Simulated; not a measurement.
## The 1T-NiS2 bilayer (AA) between two gates

How do the bands of the 1T-NiS2 bilayer (AA) follow a displacement field between two gates?

Program: an electronic-structure code. Level of theory: plane-wave DFT, PBE-D3(BJ), built-in PAW. Results are calculated unless marked as measured.

## (1) The structure

The cell holds 6 atoms: 4 S and 2 Ni. Its edges and angles: a = 3.350 Å, b = 3.350 Å, c = 45.175 Å, α = 90.0°, β = 90.0°, γ = 120.0°. Regions: layer 1: 1T-NiS2, 3 atoms (2 S and 1 Ni); layer 2: 1T-NiS2, 3 atoms (2 S and 1 Ni). Vacuum lies along c.

## (2) Relaxing the slab

The starting cell is a guess, so the in-plane lattice and the atoms are relaxed first, with the slab cut off from its images along the normal.

input.yaml reads:

```yaml
crystal:
  lattice:
    - [3.35, 0.0, 0.0]
    - [-1.675, 2.9011851027, 0.0]
    - [0.0, 0.0, 45.1748254793]
  atoms:
    - { symbol: S, position: [0.6666666667, 0.3333333333, 0.4216950436] }
    - { symbol: Ni, position: [0.0, 0.0, 0.4442453548] }
    - { symbol: S, position: [0.3333333333, 0.6666666667, 0.4667956659] }
    - { symbol: S, position: [0.6666666667, 0.3333333333, 0.5332043341] }
    - { symbol: Ni, position: [0.0, 0.0, 0.5557546452] }
    - { symbol: S, position: [0.3333333333, 0.6666666667, 0.5783049564] }
  periodic: [true, true, false]
kpoints:
  mp_grid: { grid: [12, 12, 1] }
hamiltonian:
  xc: pbe
  dispersion: d3bj
scf:
  occupations: { method: fermi_dirac, width: 0.05 }
  convergence: { dr2_threshold: 1.0e-09 }
relax:
  f_tol: 0.004
  max_steps: 90
  cell: {}
output:
  write_potential: true
  write_density: true
  volumetric_format: npy
```

Command:

```bash
> dft run input.yaml --threads 4 --pin off --max-ram 6144MiB --backend cpu --events-out ev --progress --plain --runs-dir out
```

Numbers of over 12 decimals in the logs are rounded to 6 here.

The program printed:

```text
Warning: relax.cell: scf.convergence.dr2_threshold = 1e-9 eV is looser than the 2.05796840724e-10 eV advised for a relaxation that steers and ends on the stress (1e-10 eV for each atom of the cell: 6, times the square of relax.cell.stress_2d_tol = 0.05 N/m over 17.1 Å (the atoms' height at the walk's start and 5 Å past either face), 2.928e-2 GPa, over a crystal's default 0.05). What an SCF threshold leaves in a stress goes as its square root, and in the free energy as the threshold itself, and one threshold admits the most on a small cell: [figures from the program's tests cut] Set scf.convergence.dr2_threshold to 2.05796840724e-10 eV or tighter. [rest of the remark cut]
Engine: dft, aarch64-unknown-linux-gnu
Pseudopotentials: kind: paw
Pseudopotential: S, paw, valence charge 6, recommended cutoff 420 eV (normal), S.paw
Pseudopotential: Ni, paw, valence charge 18, recommended cutoff 420 eV (normal), Ni.paw
Functional definition: PBE
  parameter kappa = 0.804
  parameter beta = 0.066725
  exchange = pbe_x(kappa = kappa, mu = beta*pi^2/3)
  correlation = pbe_c(beta = beta)
Crystal: 6 atoms, lattice volume = 439.053 Å³
Basis set: ecut = 420 eV, 8683 PW (Γ), exchange–correlation on 48×48×640 points (8 copies of the dense FFT grid, shifted against one another)
Bands: 36, of which v1, the nominal top of the filled ones, is band 30 counted from 1 (29 counted from 0)
Symmetry: 12 space group operations
Space group: P-3m1 (ITA 164), of the structure as read, at distance tolerance 7.6e-5 Å
k-points: 19 of 144
Non-local potential: S, projectors of the file, l = 0: 2, l = 1: 2, l = 2: 2
Non-local potential: Ni, projectors of the file, l = 0: 3, l = 1: 2, l = 2: 3, l = 3: 1
PAW form: soft (Blöchl's): semilocal exchange-correlation on the pseudo side does not see the compensation charge
PAW one-centre angular grid: S, 110 points (default); XC on 64 Gauss nodes
PAW one-centre angular grid: Ni, 590 points (default); XC on 64 Gauss nodes
Initial density: superposition of atomic densities (neutral atoms: chi_scale 0, normalization atom), corrected by the library's trained network
Initial wavefunctions: pseudopotential atomic-orbital guess
Functional: x = pbe(κ = 0.804, μ = 0.219515), c = pbe(β = 0.066725)
SCF iter   1: F=—  HF=-15290.275867 eV  |F-HF|=—  |Δ(HF+E_count)|=         —  Δρ=3.04e-3  dr2=2.98e-2  ethr=1.77e-3  ⟨swp⟩=18.8  Hψ=5588  notcnv=0
preconditioner: auto → LDOS  [insulator: Δε(μ)=0.274 eV  Ē_g=8.084 eV  σ=0.050 eV  W_gap=0.60  n_scr=28 (ndim 8)  ℏωp=11.8 eV  f_vac=0.763  D(μ)=1.29/eV (n_scr^D=10)  ε∞_Penn≈3.1  β→1.0]
SCF iter   2: F=—  HF=-15290.286282 eV  |F-HF|=—  |Δ(HF+E_count)|=   1.04e-2  Δρ=5.96e-3  dr2=1.21e-1  ethr=4.97e-5  ⟨swp⟩=4.3  Hψ=1992  notcnv=0
SCF iter   3: F=—  HF=-15290.278694 eV  |F-HF|=—  |Δ(HF+E_count)|=   7.59e-3  Δρ=2.63e-3  dr2=2.13e-2  ethr=4.97e-5  ⟨swp⟩=2.9  Hψ=1381  notcnv=0
SCF iter   4: F=—  HF=-15290.276652 eV  |F-HF|=—  |Δ(HF+E_count)|=   2.04e-3  Δρ=3.57e-4  dr2=5.77e-4  ethr=3.56e-5  ⟨swp⟩=2.6  Hψ=1056  notcnv=0
SCF iter   5: F=—  HF=-15290.276644 eV  |F-HF|=—  |Δ(HF+E_count)|=   8.11e-6  Δρ=5.28e-5  dr2=3.38e-5  ethr=9.61e-7  ⟨swp⟩=3.1  Hψ=1522  notcnv=0
SCF iter   6: F=—  HF=-15290.276578 eV  |F-HF|=—  |Δ(HF+E_count)|=   6.64e-5  Δρ=1.03e-5  dr2=4.52e-7  ethr=5.64e-8  ⟨swp⟩=3.1  Hψ=1341  notcnv=0
SCF iter   7: F=—  HF=-15290.276516 eV  |F-HF|=—  |Δ(HF+E_count)|=   6.17e-5  Δρ=4.78e-6  dr2=1.24e-7  ethr=7.53e-10  ⟨swp⟩=3.1  Hψ=1625  notcnv=0
SCF iter   8: F=—  HF=-15290.276516 eV  |F-HF|=—  |Δ(HF+E_count)|=   2.04e-7  Δρ=1.29e-6  dr2=8.35e-9  ethr=2.07e-10  ⟨swp⟩=2.9  Hψ=1391  notcnv=0
SCF iter   9: F=-15290.276516 eV  HF=-15290.276516 eV  |F-HF|=5.36e-9  |Δ(HF+E_count)|=   1.50e-8  Δρ=3.53e-7  dr2=4.93e-10  ethr=1.67e-12  ⟨swp⟩=12.3  Hψ=6009  notcnv=0
SCF 1 converged in 9 iterations: F = -15290.276516 eV  dr2 = 4.93e-10
  greatest PAW one-centre occupation: 1.000 electrons in one spin orbital (limit 2), on the Ni atom at site 4 (counted from 0), in its partial waves of l = 1
relax step   1: F+E_penalty+E_count = -15290.27651649 eV  Δ(F+E_penalty+E_count) = +0.000e0 eV  max|allowed force component| = 1.939e0 eV/Å  Δτ_max = 0.0000 Å  P = +8.992 N/m  Ω = 439.053 Å³  fix = [c, alpha, beta]  reactions: c +0.000 N/m  (9 SCF iters, accepted)
Crystal: 6 atoms, lattice volume = 430.102 Å³
Basis set: ecut = 420 eV, 8515 PW (Γ), exchange–correlation on 48×48×640 points (8 copies of the dense FFT grid, shifted against one another)
Initial density: handed on by an earlier stage of this run
Initial wavefunctions: those handed on with the density
iter 1 solved again at ethr=1.38e-4 eV; its pass at ethr=3.10e-3 eV (dr2=8.29e-2 eV) is discarded
SCF iter   1: F=—  HF=-15290.772345 eV  |F-HF|=—  |Δ(HF+E_count)|=         —  Δρ=1.07e-2  dr2=8.46e-2  ethr=1.38e-4  ⟨swp⟩=2.4  Hψ=4894  notcnv=0
preconditioner: auto → LDOS  [metal: Δε(μ)=0.016 eV  Ē_g=7.833 eV  σ=0.050 eV  W_gap=0.08  n_scr=28 (ndim 8)  ℏωp=11.9 eV  f_vac=0.761  D(μ)=2.19/eV (n_scr^D=12)  β→1.0]
SCF iter   2: F=—  HF=-15290.809084 eV  |F-HF|=—  |Δ(HF+E_count)|=   3.67e-2  Δρ=2.26e-3  dr2=2.71e-2  ethr=1.38e-4  ⟨swp⟩=2.9  Hψ=1245  notcnv=0
SCF iter   3: F=—  HF=-15290.805553 eV  |F-HF|=—  |Δ(HF+E_count)|=   3.53e-3  Δρ=1.35e-3  dr2=1.01e-2  ethr=4.51e-5  ⟨swp⟩=3.2  Hψ=1640  notcnv=0
SCF iter   4: F=—  HF=-15290.804617 eV  |F-HF|=—  |Δ(HF+E_count)|=   9.36e-4  Δρ=2.81e-4  dr2=7.85e-4  ethr=1.68e-5  ⟨swp⟩=2.8  Hψ=1127  notcnv=0
SCF iter   5: F=—  HF=-15290.804470 eV  |F-HF|=—  |Δ(HF+E_count)|=   1.47e-4  Δρ=9.86e-5  dr2=4.49e-5  ethr=1.31e-6  ⟨swp⟩=2.0  Hψ=1116  notcnv=0
SCF iter   6: F=—  HF=-15290.804362 eV  |F-HF|=—  |Δ(HF+E_count)|=   1.08e-4  Δρ=2.09e-5  dr2=3.61e-6  ethr=7.48e-8  ⟨swp⟩=3.1  Hψ=1625  notcnv=0
SCF iter   7: F=—  HF=-15290.804300 eV  |F-HF|=—  |Δ(HF+E_count)|=   6.15e-5  Δρ=1.06e-5  dr2=4.42e-7  ethr=6.01e-9  ⟨swp⟩=2.4  Hψ=1199  notcnv=0
SCF iter   8: F=—  HF=-15290.804301 eV  |F-HF|=—  |Δ(HF+E_count)|=   4.21e-7  Δρ=2.45e-6  dr2=2.81e-8  ethr=7.37e-10  ⟨swp⟩=2.6  Hψ=1346  notcnv=0
SCF iter   9: F=—  HF=-15290.804301 eV  |F-HF|=—  |Δ(HF+E_count)|=   7.72e-8  Δρ=5.65e-7  dr2=1.12e-9  ethr=4.69e-11  ⟨swp⟩=3.3  Hψ=1555  notcnv=0
SCF iter  10: F=-15290.804301 eV  HF=-15290.804301 eV  |F-HF|=6.00e-11  |Δ(HF+E_count)|=   3.92e-9  Δρ=2.33e-7  dr2=2.88e-10  ethr=1.67e-12  ⟨swp⟩=11.5  Hψ=5611  notcnv=0
SCF 2 converged in 10 iterations: F = -15290.804301 eV  dr2 = 2.88e-10
[...]
SCF iter   7: F=—  HF=-15290.909332 eV  |F-HF|=—  |Δ(HF+E_count)|=   9.24e-5  Δρ=1.73e-5  dr2=2.20e-6  ethr=9.16e-8  ⟨swp⟩=2.5  Hψ=1182  notcnv=0
SCF iter   8: F=—  HF=-15290.909281 eV  |F-HF|=—  |Δ(HF+E_count)|=   5.11e-5  Δρ=4.05e-6  dr2=8.39e-8  ethr=3.66e-9  ⟨swp⟩=3.3  Hψ=1527  notcnv=0
SCF iter   9: F=—  HF=-15290.909281 eV  |F-HF|=—  |Δ(HF+E_count)|=   7.54e-8  Δρ=2.32e-6  dr2=1.70e-8  ethr=1.40e-10  ⟨swp⟩=3.2  Hψ=1535  notcnv=0
SCF iter  10: F=—  HF=-15290.909281 eV  |F-HF|=—  |Δ(HF+E_count)|=   1.49e-8  Δρ=5.35e-7  dr2=1.31e-9  ethr=2.84e-11  ⟨swp⟩=2.6  Hψ=1229  notcnv=0
SCF iter  11: F=-15290.909281 eV  HF=-15290.909281 eV  |F-HF|=5.04e-9  |Δ(HF+E_count)|=   2.36e-8  Δρ=3.00e-7  dr2=2.86e-10  ethr=1.67e-12  ⟨swp⟩=10.8  Hψ=5381  notcnv=0
SCF 3 converged in 11 iterations: F = -15290.909281 eV  dr2 = 2.86e-10
relax step   3: F+E_penalty+E_count = -15290.90928083 eV  Δ(F+E_penalty+E_count) = -1.050e-1 eV  max|allowed force component| = 9.967e-2 eV/Å  Δτ_max = 0.1957 Å  P = +1.223 N/m  Ω = 431.073 Å³  energy of the carried Pulay correction = +2.983e-4 eV  fix = [c, alpha, beta]  reactions: c +0.000 N/m  (11 SCF iters, accepted)
[...]
relax step   4: F+E_penalty+E_count = -15290.91450088 eV  Δ(F+E_penalty+E_count) = -5.220e-3 eV  max|allowed force component| = 7.309e-2 eV/Å  Δτ_max = 0.0604 Å  P = +0.199 N/m  Ω = 435.539 Å³  energy of the carried Pulay correction = +1.307e-4 eV  fix = [c, alpha, beta]  reactions: c +0.000 N/m  (10 SCF iters, accepted)
[...]
relax step   5: F+E_penalty+E_count = -15290.91604955 eV  Δ(F+E_penalty+E_count) = -1.549e-3 eV  max|allowed force component| = 1.020e-2 eV/Å  Δτ_max = 0.0203 Å  P = +0.025 N/m  Ω = 436.499 Å³  energy of the carried Pulay correction = +9.490e-5 eV  fix = [c, alpha, beta]  reactions: c +0.000 N/m  (8 SCF iters, accepted)
[...]
relax step   6: F+E_penalty+E_count = -15290.91606922 eV  Δ(F+E_penalty+E_count) = -1.967e-5 eV  max|allowed force component| = 7.093e-4 eV/Å  Δτ_max = 0.0028 Å  P = -0.002 N/m  Ω = 436.624 Å³  energy of the carried Pulay correction = +9.024e-5 eV  fix = [c, alpha, beta]  reactions: c -0.000 N/m  (6 SCF iters, accepted)
Initial wavefunctions: pseudopotential atomic-orbital guess (no wavefunctions were taken with the density)
iter 1 solved again at ethr=3.79e-7 eV; its pass at ethr=3.10e-3 eV (dr2=2.27e-4 eV) is discarded
SCF iter   1: F=—  HF=-15290.916152 eV  |F-HF|=—  |Δ(HF+E_count)|=         —  Δρ=2.38e-6  dr2=7.58e-9  ethr=3.79e-7  ⟨swp⟩=5.3  Hψ=8136  notcnv=0
eigensolver tolerance schedule: the retry pair's looser diagonalisation over-reported the residual by 30009.63 of it (diagonalisation noise at an unbounded share of the residual, at the tolerance the schedule requests for it); recorded, not acted on — ethr = c·dr2/N_el stays at c = 1.0e-1
preconditioner: auto → LDOS  [metal: Δε(μ)=0.011 eV  Ē_g=7.754 eV  σ=0.050 eV  W_gap=0.06  n_scr=28 (ndim 8)  ℏωp=11.8 eV  f_vac=0.769  D(μ)=2.29/eV (n_scr^D=14)  β→1.0]
SCF iter   2: F=—  HF=-15290.915995 eV  |F-HF|=—  |Δ(HF+E_count)|=   1.58e-4  Δρ=1.05e-5  dr2=3.03e-7  ethr=1.26e-11  ⟨swp⟩=6.2  Hψ=3085  notcnv=0
SCF iter   3: F=—  HF=-15290.915994 eV  |F-HF|=—  |Δ(HF+E_count)|=   1.65e-7  Δρ=3.82e-6  dr2=4.50e-8  ethr=1.26e-11  ⟨swp⟩=2.4  Hψ=1325  notcnv=0
SCF iter   4: F=—  HF=-15290.915994 eV  |F-HF|=—  |Δ(HF+E_count)|=   1.28e-7  Δρ=1.04e-6  dr2=5.71e-9  ethr=1.26e-11  ⟨swp⟩=3.3  Hψ=1440  notcnv=0
SCF iter   5: F=-15290.915995 eV  HF=-15290.915994 eV  |F-HF|=1.27e-8  |Δ(HF+E_count)|=   3.31e-9  Δρ=1.12e-7  dr2=2.11e-10  ethr=1.67e-12  ⟨swp⟩=14.5  Hψ=6357  notcnv=0
SCF 7 converged in 5 iterations: F = -15290.915995 eV  dr2 = 2.11e-10
relax step   7: F+E_penalty+E_count = -15290.91599450 eV  Δ(F+E_penalty+E_count) = +7.472e-5 eV  max|allowed force component| = 7.080e-4 eV/Å  Δτ_max = 0.0000 Å  P = -0.007 N/m  Ω = 436.624 Å³  fix = [c, alpha, beta]  reactions: c -0.000 N/m  stress off target by 6.91e-3 N/m on what of the cell is left free  SCF on the basis re-selected at this cell (its energy is not comparable with the rows above)  (5 SCF iters)
basis re-selected at this cell: Δ(F+E_penalty+E_count) = +7.472e-5 eV, ΔP = -0.005 N/m vs the last step (what re-selecting the basis moved, of the pressure what is left beyond the Pulay correction that the steps carried, after the strain that the cell walked since its last selection, with what the two solves' SCF thresholds leave and, on support functions, any second-order correction that the steps lacked; it is no m [...]
WARN: The output density's exchange-correlation potential varies sharply where the density is thin. Do not read a vacuum level from v_tot or v_xc, or from such a field of the output density. On a cell that repeats whose density bears no net charge and no dipole along the vacuum's axis use v_es (v_loc + v_h of the components); under efield.dipole_correction with no amplitude use v_es + v_field, which holds any externa [...]
SCF converged after 5 iterations
Free energy (F): -15290.915995 eV
Harris-Foulkes:  -15290.915994 eV  (|F-HF|=1.27e-8)
Internal energy: -15290.897780 eV  (E = F + TS)
E sigma→0 (E₀):  -15290.906887 eV
Entropy (-TS):   -0.018215 eV (-3.036 meV/atom)
Fermi energy:    -5.471180 eV
--- Per-component energies (eV) ---
  E_band       = -1751.537323
  E_kinetic    = 989.691527
  E_local      = -297703.662626  (includes V_loc(G=0)·N_el)
  E_nonlocal   = 1377.064847
  E_hartree    = 147605.063782
  E_xc         = -558.341395
  E_vxc        = -569.070444  (∫ρ·V_xc dr)
  E_paw        = -5652.610563  (= ΣΔE_a)
  E_vpaw       = -1055.692938  (= ΣTr[D̂ρ^β])
  E_aug_tail   = 0.001000  (compensation charges beyond the density's cutoff)
  E_ewald      = 138653.791403
  E_disp       = -1.895754  (pairwise vdW)
  E_smearing   = -0.018215  (= −TS)
  E_closure    = -0.000000  (closes the sum)
  Σ components = -15290.915995   (vs F -15290.915995, Δ=0.00e0)
--- Forces (eV/Å), atoms counted from 1 ---
  atom   1  S      0.00000000     0.00000000    -0.00030829
  atom   2  Ni    -0.00000000     0.00000000     0.00070805
  atom   3  S     -0.00000000    -0.00000000    -0.00062351
  atom   4  S      0.00000000     0.00000000     0.00062351
  atom   5  Ni     0.00000000    -0.00000000    -0.00070805
  atom   6  S      0.00000000    -0.00000000     0.00030829
  max |Σ_I F_I| component: 5.42e-20 eV/Å
--- 2D stress c σ (N/m, compression-positive) ---
       -0.006906      -0.000000       0.000000
        0.000000      -0.006906       0.000000
        0.000000       0.000000      -0.000000
  P = ½ c Tr σ = -0.0069 N/m
--- Band table (eV; the first three rows and the last of 19) ---
  k-point 0: bands = [... 26 lower, -6.2219, -5.8784, -5.8784, -4.9309, -4.2544, -4.2544, -3.8651, -3.8651, ... 2 higher]
  k-point 1: bands = [... 26 lower, -6.3046, -6.1674, -5.9369, -4.9438, -4.4620, -4.3315, -4.1933, -3.8944, ... 2 higher]
  k-point 2: bands = [... 26 lower, -6.5513, -6.3907, -6.1562, -5.7280, -4.9091, -4.4704, -4.3185, -3.9367, ... 2 higher]
  k-point 18: bands = [... 26 lower, -7.4278, -7.4278, -7.1596, -7.1596, -5.4232, -5.4232, -4.2264, -4.2264, ... 2 higher]
  the weakly bound empty levels are not read free of the cell's end (no_gap_told)
--- Relaxed structure (6 steps of the walk, 6 accepted, 1 SCFs on fresh bases) ---
  F+E_penalty+E_count = -15290.91599450 eV   max|allowed force component| = 7.080e-4 eV/Å   (the final SCF, on the basis selected at the relaxed cell)
  cell:  # Å, volume = 436.6238 Å³
    - [3.340721, 0, 0]
    - [-1.670360, 2.893149, 0]
    - [0, 0, 45.1748254793]
  atoms:
    - { symbol: S, position: [0.666667, 0.333333, 0.424324] }
    - { symbol: Ni, position: [0, 0, 0.450554] }
    - { symbol: S, position: [0.333333, 0.666667, 0.475899] }
    - { symbol: S, position: [0.666667, 0.333333, 0.524101] }
    - { symbol: Ni, position: [0, 0, 0.549446] }
    - { symbol: S, position: [0.333333, 0.666667, 0.575676] }
```

It took 44 s on 4 threads of Arm Neoverse V2, shared host; peak memory 0.95 GiB.

This run has no spin polarisation, although Ni can carry a moment.

The steps of the relaxation:

```tsv
step	energy less that of the first step (eV)	largest force component (eV/Å)	volume (Å³)
1	0.0000	1.9392	439.05
2	-0.5278	0.6221	430.10
3	-0.6328	0.0997	431.07
4	-0.6380	0.0731	435.54
5	-0.6395	0.0102	436.50
6	-0.6396	0.0007	436.62
7*	-0.6395	0.0007	436.62
```

Relaxation steps marked * repeat the geometry before them on a plane-wave basis chosen anew for their cell, so energy and pressure can jump there.

The run keeps the 12 symmetry operations that it works with, so distortions that break them were not tested.

```tsv
cell as run	before	after	change
a (Å)	3.350	3.341	-0.3 %
b (Å)	3.350	3.341	-0.3 %
```

The atoms that moved most (Å, along periodic axes as changes of fractional coordinates times the final cell, across vacuum about the mean position):

```tsv
atom	dx	dy	dz	length
S3	0.000	0.000	0.411	0.411
S4	0.000	0.000	-0.411	0.411
Ni5	0.000	0.000	-0.285	0.285
Ni2	0.000	0.000	0.285	0.285
S1	0.000	0.000	0.119	0.119
S6	0.000	0.000	-0.119	0.119
```

Final coordinates:

```xyz
6
Lattice="3.3407 0.0000 0.0000 -1.6704 2.8931 0.0000 0.0000 0.0000 45.1748" Properties=species:S:1:pos:R:3
S     1.6704    0.9644   19.1688
Ni    0.0000    0.0000   20.3537
S     0.0000    1.9288   21.4987
S     1.6704    0.9644   23.6762
Ni    0.0000    0.0000   24.8211
S     0.0000    1.9288   26.0060
```

This step gave:

```
energy at zero smearing : -15290.9069 eV
```

The lattice constant a goes from 3.350 to 3.341 Å.

[end of part 1 of 3]

[Logs are printed without paths, hosts, clocks, repeated set-up lines and the standing remarks that a program may print on its own settings, such as how far it seeks lower states.]

[Hosts, paths, dates, database ids (printed as entryN), source tags and the programs' standing remarks are cut or masked in the printed files.]

[Maps of the electrostatic potential energy from the program leave out the sawtooth potential of an applied field or a dipole correction, so their vacuum need not be flat; planar profiles and work functions include it.]
